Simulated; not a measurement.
Computed results, one entry a study.

**How much does C in Au(111), 2x2 scatter?**

The cell holds 45 atoms: 44 Au and 1 C. Its edges and angles: a = 5.768 Å, b = 5.768 Å, c = 25.954 Å, α = 86.8°, β = 93.2°, γ = 120.0°. It derives from Au. Regions: lead, 24 atoms (24 Au); scattering region, 21 atoms (20 Au and 1 C). The structure is stacked along c, and the current runs across the ab planes.

* method: plane-wave DFT, PBE, PAW files; relaxation with the lead's layers held; PAW set soft_1 (and 3 further levels or steps)
* program: unnamed code
* settings of one run: cutoff 420 eV, 5×5×1 k-mesh, Fermi-Dirac occupations, smearing width 0.1 eV, face Au(111), defect C, site octahedral interstitial, lateral cell 2x2, PAW set soft 1
* cost: 4 runs, 36 min in all on 4 threads of Arm Neoverse V1, shared host (the runs of this entry)
* notes: The program’s warnings: symmetry narrowed by constraints. Spin-orbit coupling is left out, which matters for Au.
* share of channels that pass, rigid: 0.688
* area resistance, rigid: 0.529 fΩ m²
* resistivity per at.% from the area resistance, times 3/4, rigid: 6.74 µΩ cm
* share of channels that pass, relaxed: 0.687
* area resistance, relaxed: 0.528 fΩ m²
* resistivity per at.% from the area resistance, times 3/4, relaxed: 6.72 µΩ cm

The plane of defects adds 0.53 fΩ m². Scaled to one atomic per cent that is 9.0 µΩ cm as it stands and 6.7 with the factor 3/4 for isotropic scattering on a spherical Fermi surface; with the reflection in place of the resistance taken as linear in the density it would be 4.6. These are rough estimates of the dilute value, not bounds. One C in each 2x2 cell reflects 31 % of the lead's channels.

[Hosts, paths, dates, database ids (printed as entryN), source tags and the programs' standing remarks are cut or masked in the printed files.]
